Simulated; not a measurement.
# A breaking trace: 1-atom Cu bridge, between Cu (111) faces with pyramids, part 2 of 7

When does the contact break, and what does it conduct before?

DFT PBE, plane waves, PAW; relaxation of a junction, electrodes held but for their tips (the session's first sound run).

So far. Step 2 (Relaxation of the scattering region, displacement 0 Å): The largest force component on a free atom ends at 0.003 eV/Å, under the limit of 0.05. The apex atoms end 4.73 Å apart, and their nearest bridge atoms lie at 2.40 Å (Cu–Cu) and 2.40 Å (Cu–Cu).

### Step 3. Transmission, displacement 0 Å

This step: DFT PBE, plane waves, PAW; transmission of a junction between electrodes.

The cell is now read as a scatterer between two semi-infinite leads, named by two sites one period apart. The scattering states in its self-consistent potential are matched to the leads' states at each energy. A mesh across the current samples the surface zone of the faces.

input.yaml reads:

```yaml
crystal:
  lattice:
    - [7.7003928471, 0.0, 0.0]
    - [3.8501964236, 6.6687358247, 0.0]
    - [0.0, 0.0, 23.1888595959]
  atoms:
    - { symbol: Cu, position: [0.722222222, 0.722222222, -2.0e-10] }
    - { symbol: Cu, position: [0.722222222, 0.055555556, -2.0e-10] }
    - { symbol: Cu, position: [0.722222222, 0.388888889, -2.0e-10] }
    - { symbol: Cu, position: [0.055555556, 0.722222222, -2.0e-10] }
    - { symbol: Cu, position: [0.0555555555, 0.055555556, -2.0e-10] }
    - { symbol: Cu, position: [0.0555555555, 0.388888889, -2.0e-10] }
    - { symbol: Cu, position: [0.388888889, 0.722222222, -2.0e-10] }
    - { symbol: Cu, position: [0.3888888885, 0.055555556, -2.0e-10] }
    - { symbol: Cu, position: [0.388888889, 0.388888889, -2.0e-10] }
    - { symbol: Cu, position: [0.8333333335, 0.833333333, 0.0903788073] }
    - { symbol: Cu, position: [0.833333333, 0.166666667, 0.0903788073] }
    - { symbol: Cu, position: [0.833333333, 0.5, 0.0903788073] }
    - { symbol: Cu, position: [0.166666667, 0.833333333, 0.0903788073] }
    - { symbol: Cu, position: [0.1666666665, 0.166666667, 0.0903788073] }
    - { symbol: Cu, position: [0.166666667, 0.5, 0.0903788073] }
    - { symbol: Cu, position: [0.5, 0.833333333, 0.0903788073] }
    - { symbol: Cu, position: [0.5, 0.166666667, 0.0903788073] }
    - { symbol: Cu, position: [0.5, 0.5, 0.0903788073] }
    - { symbol: Cu, position: [0.9444444445, 0.944444444, 0.1807576148] }
    - { symbol: Cu, position: [0.944444444, 0.277777778, 0.1807576148] }
    - { symbol: Cu, position: [0.9444444445, 0.611111111, 0.1807576148] }
    - { symbol: Cu, position: [0.277777778, 0.944444444, 0.1807576148] }
    - { symbol: Cu, position: [0.277777778, 0.277777778, 0.1807576148] }
    - { symbol: Cu, position: [0.277777778, 0.611111111, 0.1807576148] }
    - { symbol: Cu, position: [0.6111111115, 0.944444444, 0.1807576148] }
    - { symbol: Cu, position: [0.611111111, 0.277777778, 0.1807576148] }
    - { symbol: Cu, position: [0.611111111, 0.611111111, 0.1807576148] }
    - { symbol: Cu, position: [0.3922169254, 0.3922975695, 0.2664537639] }
    - { symbol: Cu, position: [0.7149114538, 0.3924676229, 0.2666272356] }
    - { symbol: Cu, position: [0.3922433626, 0.7152262634, 0.2665255513] }
    - { symbol: Cu, position: [0.5012761237, 0.5003318687, 0.3529044719] }
    - { symbol: Cu, position: [0.553907402, 0.5, 0.4548105963] }
    - { symbol: Cu, position: [0.5016079924, 0.4996681313, 0.5567167207] }
    - { symbol: Cu, position: [0.6073790767, 0.6075323771, 0.642993957] }
    - { symbol: Cu, position: [0.284514495, 0.6077024305, 0.6431674286] }
    - { symbol: Cu, position: [0.607469626, 0.2847737366, 0.6430956413] }
    - { symbol: Cu, position: [0.388888889, 0.388888889, 0.7288635778] }
    - { symbol: Cu, position: [0.388888889, 0.722222222, 0.7288635778] }
    - { symbol: Cu, position: [0.3888888885, 0.055555556, 0.7288635778] }
    - { symbol: Cu, position: [0.722222222, 0.388888889, 0.7288635778] }
    - { symbol: Cu, position: [0.722222222, 0.722222222, 0.7288635778] }
    - { symbol: Cu, position: [0.722222222, 0.055555556, 0.7288635778] }
    - { symbol: Cu, position: [0.0555555555, 0.388888889, 0.7288635778] }
    - { symbol: Cu, position: [0.055555556, 0.722222222, 0.7288635778] }
    - { symbol: Cu, position: [0.0555555555, 0.055555556, 0.7288635778] }
    - { symbol: Cu, position: [0.5, 0.5, 0.8192423853] }
    - { symbol: Cu, position: [0.5, 0.833333333, 0.8192423853] }
    - { symbol: Cu, position: [0.5, 0.166666667, 0.8192423853] }
    - { symbol: Cu, position: [0.833333333, 0.5, 0.8192423853] }
    - { symbol: Cu, position: [0.8333333335, 0.833333333, 0.8192423853] }
    - { symbol: Cu, position: [0.833333333, 0.166666667, 0.8192423853] }
    - { symbol: Cu, position: [0.166666667, 0.5, 0.8192423853] }
    - { symbol: Cu, position: [0.166666667, 0.833333333, 0.8192423853] }
    - { symbol: Cu, position: [0.1666666665, 0.166666667, 0.8192423853] }
    - { symbol: Cu, position: [0.611111111, 0.611111111, 0.9096211928] }
    - { symbol: Cu, position: [0.6111111115, 0.944444444, 0.9096211928] }
    - { symbol: Cu, position: [0.611111111, 0.277777778, 0.9096211928] }
    - { symbol: Cu, position: [0.9444444445, 0.611111111, 0.9096211928] }
    - { symbol: Cu, position: [0.9444444445, 0.944444444, 0.9096211928] }
    - { symbol: Cu, position: [0.944444444, 0.277777778, 0.9096211928] }
    - { symbol: Cu, position: [0.277777778, 0.611111111, 0.9096211928] }
    - { symbol: Cu, position: [0.277777778, 0.944444444, 0.9096211928] }
    - { symbol: Cu, position: [0.277777778, 0.277777778, 0.9096211928] }
kpoints:
  mp_grid: { grid: [4, 4, 1] }
scf:
  occupations: { method: fermi_dirac, width: 0.1 }
hamiltonian:
  xc: pbe
output:
  transmission:
    leads: [[54, 0]]
    e_range: [-0.42, 0.42]
    de: 0.035
    kmesh: [4, 4]
  write_potential: true
  write_density: true
  volumetric_format: npy
```

Started as:

```console
dft run input.yaml --threads 16 --pin off --max-ram 61440MiB --backend cuda --events-out ev --progress --plain --runs-dir out --max-vram 78GiB
```

Numbers of over 12 decimals in the logs are rounded to 6 here.

Log:

```text
[...]
Crystal: 63 atoms, lattice volume = 1190.792 Å³
Basis set: ecut = 420 eV, 23339 PW (Γ)
Bands: 719, of which v1, the nominal top of the filled ones, is band 599 counted from 1 (598 counted from 0)
Symmetry: 2 space group operations
[...]
k-points: 7 of 16 (time reversal used)
[...]
SCF iter   1: F=—  HF=-417371.217656 eV  |F-HF|=—  |Δ(HF+E_count)|=         —  Δρ=3.21e-3  dr2=3.10e-1  ethr=1.77e-3  ⟨swp⟩=6.0  Hψ=18972  notcnv=0  defer=248
[...]
SCF iter   6: F=—  HF=-417371.211389 eV  |F-HF|=—  |Δ(HF+E_count)|=   1.23e-2  Δρ=1.38e-4  dr2=3.90e-4  ethr=9.83e-8  ⟨swp⟩=3.0  Hψ=8257  notcnv=0  defer=551
[...]
SCF iter   9: F=—  HF=-417371.224812 eV  |F-HF|=—  |Δ(HF+E_count)|=   8.34e-7  Δρ=9.73e-6  dr2=1.66e-6  ethr=8.26e-10  ⟨swp⟩=2.0  Hψ=7028  notcnv=0  defer=551
[...]
SCF iter  11: F=-417371.224812 eV  HF=-417371.224812 eV  |F-HF|=5.10e-8  |Δ(HF+E_count)|=   2.47e-8  Δρ=2.39e-6  dr2=7.85e-8  ethr=8.35e-12  ⟨swp⟩=10.9  Hψ=23292  notcnv=0
SCF 1 converged in 11 iterations: F = -417371.224812 eV  dr2 = 7.85e-8
[...]
transmission: 29 of 290 steps passed
transmission: 58 of 290 steps passed
[...]
transmission: 290 of 290 steps passed
[...]
SCF converged after 11 iterations
[...]
--- Transmission ---
  basis      : 451 plane waves across, 29 finite elements along
  points     : 10, standing for a mesh of 4 x 4
  on the GPU : 9 of these points; the CPU solved the others: they were too small for the GPU, or it had no memory for them, could not solve them or had refused or failed an earlier call
  filling    : by the input's occupations and mesh, since the crystals that have channels conduct as metals do. If one of these is a semiconductor, that mesh has misplaced its level
  energies   : 25 from -0.420000 to 0.420000 eV about the Fermi level, 0.035000 eV apart; the leads are filled to 0.000000 eV, and channels, transmission and decay are at 0.000000 eV
  crystal 0  : Cu9, at the sites [54, 0], period 2.0958 Å, over 12.57 Å; its Hamiltonian steps by up to 33.8 meV: too much for a lead, lay more layers or, if its atoms are ordered, name the step of that order
    offset         : up to 0.0000 Å between an atom of the period and one for which it stands
    filled         : 16.8 meV over the level at which it is neutral
    channels       : 7.312500e0 a spin
    conductance    : 1.1021e15 S/m² at 300 K; may be off by some 0.0 % by where its bands' edges are placed, 19.2 % from the k-mesh, 0.1 % from the distance to neutral
  junction   : crystal 0 to crystal 0, -0.35 to 20.74 Å
    transmission   : 7.724867e-1 a spin
    conductance    : 1.1677e14 S/m² at 300 K (1.3842e14 on every other point, 1.1638e14 on every other energy)
    error estimate : 0.3 % from the energy spacing and 6.4 % from band edges of the leads and from resonances (wavevectors taken as independent; lower de), 39.7 % from the k-mesh, 34.1 % from the steps of its leads' Hamiltonians or their offsets (lay more layers), 2.0 % from the distance to neutral
    resistance     : 7.6569e-3 Ω µm² beyond half of each lead's own
```

It took 3.4 min on 1 × NVIDIA GB200 with 16 threads of Arm Neoverse V2, shared host; peak memory 8.2 GiB; 30 min of CPU time.

In the SCF lines HF is the Harris–Foulkes energy and dr2 the Hartree energy of the density residual, in eV; the loop may stop once dr2 is under the threshold and the program's other checks hold. Hψ counts applications of the Hamiltonian.

Numbers from this step:

- energy at zero smearing: -417370.8261 eV
- transmission at the energy nearest the Fermi level, one spin: 0.7725
- step of the lead's Hamiltonian: 33.8 meV
- conductance of the junction: 0.7739 G₀
- conductance of the bulk lead, a 3×3 cell, mean over the mesh: 7.304 G₀
- channels of the bulk lead, one spin, mean over the mesh: 7.312

Table of transmission, one spin by energy, zero at the Fermi level:

energy (eV), transmission, one spin and a bar from the least value:
```
   -0.420      0.910 ######################
   -0.385      0.906 ######################
   -0.350      0.904 ######################
   -0.315      0.905 ######################
   -0.245      0.909 ######################
   -0.210      0.920 #######################
   -0.175      0.921 #######################
   -0.140      0.901 #####################
   -0.105      0.693 
   -0.070      0.703 #
   -0.035      0.733 ####
    0.000      0.772 ########
    0.035      0.811 ############
    0.070      0.849 ################
    0.105      0.898 #####################
    0.140      0.926 ########################
    0.175      0.953 ###########################
    0.210      0.973 #############################
    0.245      0.984 ##############################
    0.280      0.987 ##############################
    0.315      0.983 ##############################
    0.350      0.977 #############################
    0.385      0.967 ############################
    0.420      0.955 ###########################
```

Table of open channels of the lead, one spin by energy, zero at the Fermi level:

```csv
energy (eV),"open channels of the lead, one spin"
-0.420,6.56
-0.385,6.56
-0.350,6.56
-0.315,7.31
-0.245,7.69
-0.210,7.69
-0.175,7.69
-0.140,7.69
-0.105,7.31
-0.070,7.31
-0.035,7.31
0.000,7.31
0.035,7.31
0.070,7.31
0.105,6.94
0.140,7.31
0.175,7.31
0.210,7.31
0.245,7.31
0.315,7.31
0.350,7.31
0.385,7.31
0.420,7.31
```

The planar mean of the electrostatic potential energy, less the Fermi level by z:

z (Å), planar mean of the electrostatic potential energy, less the Fermi level (eV) and a bar from the least value:
```
      0.0      -17.2 
      0.5       -9.2 ###########
      1.0        0.0 ########################
      1.5       -6.7 ###############
      2.0      -16.7 #
      2.5      -11.9 #######
      3.0       -0.7 #######################
      3.5       -4.6 #################
      4.0      -15.8 ##
      4.5      -14.0 ####
      5.0       -1.8 ######################
      5.5        0.8 #########################
      6.0       -2.4 #####################
      6.5       -1.5 ######################
      7.0        2.5 ###########################
      7.5        3.2 ############################
      8.0        2.3 ###########################
      8.5        2.6 ############################
      9.0        4.0 ##############################
      9.5        4.3 ##############################
     10.0        3.4 #############################
     10.5        2.5 ###########################
     11.0        3.1 ############################
     11.5        4.3 ##############################
     12.0        4.2 ##############################
     12.5        2.8 ############################
     13.0        2.2 ###########################
     13.5        3.0 ############################
     14.0        2.9 ############################
     14.5       -1.0 #######################
     15.0       -2.5 ####################
     15.5        0.2 ########################
     16.0        0.0 ########################
     16.5      -11.5 ########
     17.0      -16.7 #
     17.5       -6.6 ###############
     18.0       -0.2 ########################
     18.5       -9.5 ###########
     19.0      -17.2 
     19.5       -9.3 ###########
     20.0        0.1 ########################
     20.5       -6.8 ##############
     21.0      -16.9 
     21.5      -11.8 #######
     22.0       -0.7 #######################
     22.5       -4.3 ##################
     23.0      -15.9 ##
```

By hand: the program gives 1.1677 × 10^14 S/m² over the cell's cross-section of 51.35 Å² = 5.135 × 10^-19 m², so one cell conducts 5.996 × 10^-5 S. Divided by G0 = 2e²/h = 7.748 × 10^-5 S this is 0.774 G0, a resistance of 16.7 kΩ.

The conductance is 0.774 G₀. The lead's Hamiltonian steps by 33.8 meV, which the program calls too much for a lead. The largest term of the program's error estimate is 40 %, from the k-mesh.

### Step 4. Relaxation of the scattering region, displacement 0.3 Å

This step: DFT PBE, plane waves, PAW; relaxation of a junction, electrodes held but for their tips.

The electrodes are moved to a displacement of 0.3 Å, starting from the last relaxed geometry, with the added length put in thirds behind each tip atom and into one gap between the tips; the free atoms then relax.

The cell differs from the one that the last finished run ended in (c 23.189 → 23.489 Å).

input.yaml reads:

```yaml
crystal:
  lattice:
    - [7.7003928471, 0.0, 0.0]
    - [3.8501964236, 6.6687358247, 0.0]
    - [0.0, 0.0, 23.4888595959]
  atoms:
    - { symbol: Cu, position: [0.722222222, 0.722222222, 0.0] }
    - { symbol: Cu, position: [0.722222222, 0.055555556, 0.0] }
    - { symbol: Cu, position: [0.722222222, 0.388888889, 0.0] }
    - { symbol: Cu, position: [0.055555556, 0.722222222, 0.0] }
    - { symbol: Cu, position: [0.055555556, 0.055555556, 0.0] }
    - { symbol: Cu, position: [0.055555555, 0.388888889, 0.0] }
    - { symbol: Cu, position: [0.388888889, 0.722222222, 0.0] }
    - { symbol: Cu, position: [0.388888889, 0.055555556, 0.0] }
    - { symbol: Cu, position: [0.388888889, 0.388888889, 0.0] }
    - { symbol: Cu, position: [0.833333333, 0.833333333, 0.089224488] }
    - { symbol: Cu, position: [0.833333333, 0.166666667, 0.089224488] }
    - { symbol: Cu, position: [0.833333333, 0.5, 0.089224488] }
    - { symbol: Cu, position: [0.166666667, 0.833333333, 0.089224488] }
    - { symbol: Cu, position: [0.166666667, 0.166666667, 0.089224488] }
    - { symbol: Cu, position: [0.166666667, 0.5, 0.089224488] }
    - { symbol: Cu, position: [0.5, 0.833333333, 0.089224488] }
    - { symbol: Cu, position: [0.5, 0.166666667, 0.089224488] }
    - { symbol: Cu, position: [0.5, 0.5, 0.089224488] }
    - { symbol: Cu, position: [0.944444444, 0.944444444, 0.178448976] }
    - { symbol: Cu, position: [0.944444444, 0.277777778, 0.178448976] }
    - { symbol: Cu, position: [0.944444444, 0.611111111, 0.178448976] }
    - { symbol: Cu, position: [0.277777778, 0.944444444, 0.178448976] }
    - { symbol: Cu, position: [0.277777778, 0.277777778, 0.178448976] }
    - { symbol: Cu, position: [0.277777778, 0.611111111, 0.178448976] }
    - { symbol: Cu, position: [0.611111112, 0.944444444, 0.178448976] }
    - { symbol: Cu, position: [0.611111111, 0.277777778, 0.178448976] }
    - { symbol: Cu, position: [0.611111111, 0.611111111, 0.178448976] }
    - { symbol: Cu, position: [0.392216925, 0.39229757, 0.263050613] }
    - { symbol: Cu, position: [0.714911454, 0.392467623, 0.267479207] }
    - { symbol: Cu, position: [0.392243363, 0.715226263, 0.263121484] }
    - { symbol: Cu, position: [0.501276124, 0.500331869, 0.352654509] }
    - { symbol: Cu, position: [0.553907402, 0.5, 0.453259087] }
    - { symbol: Cu, position: [0.501607992, 0.499668131, 0.558121003] }
    - { symbol: Cu, position: [0.607379077, 0.607532377, 0.647553643] }
    - { symbol: Cu, position: [0.284514495, 0.60770243, 0.647724899] }
    - { symbol: Cu, position: [0.607469626, 0.284773737, 0.647654028] }
    - { symbol: Cu, position: [0.388888889, 0.388888889, 0.732326535] }
    - { symbol: Cu, position: [0.388888889, 0.722222222, 0.732326535] }
    - { symbol: Cu, position: [0.388888889, 0.055555556, 0.732326535] }
    - { symbol: Cu, position: [0.722222222, 0.388888889, 0.732326535] }
    - { symbol: Cu, position: [0.722222222, 0.722222222, 0.732326535] }
    - { symbol: Cu, position: [0.722222222, 0.055555556, 0.732326535] }
    - { symbol: Cu, position: [0.055555555, 0.388888889, 0.732326535] }
    - { symbol: Cu, position: [0.055555556, 0.722222222, 0.732326535] }
    - { symbol: Cu, position: [0.055555556, 0.055555556, 0.732326535] }
    - { symbol: Cu, position: [0.5, 0.5, 0.821551024] }
    - { symbol: Cu, position: [0.5, 0.833333333, 0.821551024] }
    - { symbol: Cu, position: [0.5, 0.166666667, 0.821551024] }
    - { symbol: Cu, position: [0.833333333, 0.5, 0.821551024] }
    - { symbol: Cu, position: [0.833333333, 0.833333333, 0.821551024] }
    - { symbol: Cu, position: [0.833333333, 0.166666667, 0.821551024] }
    - { symbol: Cu, position: [0.166666667, 0.5, 0.821551024] }
    - { symbol: Cu, position: [0.166666667, 0.833333333, 0.821551024] }
    - { symbol: Cu, position: [0.166666667, 0.166666667, 0.821551024] }
    - { symbol: Cu, position: [0.611111111, 0.611111111, 0.910775512] }
    - { symbol: Cu, position: [0.611111112, 0.944444444, 0.910775512] }
    - { symbol: Cu, position: [0.611111111, 0.277777778, 0.910775512] }
    - { symbol: Cu, position: [0.944444444, 0.611111111, 0.910775512] }
    - { symbol: Cu, position: [0.944444444, 0.944444444, 0.910775512] }
    - { symbol: Cu, position: [0.944444444, 0.277777778, 0.910775512] }
    - { symbol: Cu, position: [0.277777778, 0.611111111, 0.910775512] }
    - { symbol: Cu, position: [0.277777778, 0.944444444, 0.910775512] }
    - { symbol: Cu, position: [0.277777778, 0.277777778, 0.910775512] }
kpoints:
  mp_grid: { grid: [2, 2, 1] }
scf:
  occupations: { method: fermi_dirac, width: 0.1 }
hamiltonian:
  xc: pbe
relax:
  constraints:
    - { sites: [0, 1, 2, 3, 4, 5, 6, 7, 8, 9, 10, 11, 12, 13, 14, 15, 16, 17, 18, 19, 20, 21, 22, 23, 24, 25, 26, 36, 37, 38, 39, 40, 41, 42, 43, 44, 45, 46, 47, 48, 49, 50, 51, 52, 53, 54, 55, 56, 57, 58, 59, 60, 61, 62] }
  f_tol: 0.05
  max_steps: 45
```

Log:

```text
[...]
Crystal: 63 atoms, lattice volume = 1206.197 Å³
Basis set: ecut = 420 eV, 23545 PW (Γ), exchange–correlation on 108×108×320 points (8 copies of the dense FFT grid, shifted against one another)
Bands: 719, of which v1, the nominal top of the filled ones, is band 599 counted from 1 (598 counted from 0)
Symmetry: 1 space group operations
[...]
k-points: 4
[...]
- { symbol: Cu, position: [0.055556, 0.722222222, 0.0] }
    - { symbol: Cu, position: [0.055556, 0.055555556, 0.0] }
    - { symbol: Cu, position: [0.055556, 0.388888889, 0.0] }
    - { symbol: Cu, position: [0.388889, 0.722222222, 0.0] }
    - { symbol: Cu, position: [0.388889, 0.055555556, 0.0] }
[...]
- { symbol: Cu, position: [0.944444, 0.277777778, 0.910775512] }
    - { symbol: Cu, position: [0.277778, 0.611111111, 0.910775512] }
    - { symbol: Cu, position: [0.277778, 0.944444444, 0.910775512] }
    - { symbol: Cu, position: [0.277778, 0.277777778, 0.910775512] }
[key lines of the parts left out:]
SCF converged after 9 iterations
```

Run time: 9.1 s. Hardware: 1 × NVIDIA GB200 with 16 threads; peak memory 1.6 GiB.

Step by step:

```csv
step,energy less that of the first step (eV),largest force component (eV/Å)
1,0.0000,0.3818
2,-0.0259,0.2605
3,-0.0521,0.0216
4,-0.0521,0.0215
5,-0.0537,0.0121
6,-0.0540,0.0026
```

The atoms that moved most (Å):

```csv
atom,dx,dy,dz,length
Cu32,-0.408,0.000,0.051,0.411
Cu29,-0.003,0.003,-0.089,0.090
Cu33,-0.009,0.002,0.051,0.052
Cu31,-0.009,-0.003,-0.051,0.051
Cu28,0.007,0.004,0.015,0.017
Cu35,0.007,-0.004,-0.015,0.017
Cu30,0.001,-0.006,0.014,0.015
Cu36,0.002,0.006,-0.014,0.015
```

By hand: the energy changes by +0.1365 eV over 0.30 Å, a mean force of 0.455 eV/Å × 1.602 = 0.73 nN, on the relaxations' thin mesh.

The largest force component on a free atom ends at 0.003 eV/Å, under the limit of 0.05. The apex atoms end 4.93 Å apart, and their nearest bridge atoms lie at 2.46 Å (Cu–Cu) and 2.46 Å (Cu–Cu).

(Part 2 of 7 ends here.)

[Logs are printed without paths, hosts, clocks, repeated set-up lines and the standing remarks that a program may print on its own settings, such as how far it seeks lower states.]

[Hosts, paths, dates, database ids (printed as entryN), source tags and the programs' standing remarks are cut or masked in the printed files.]
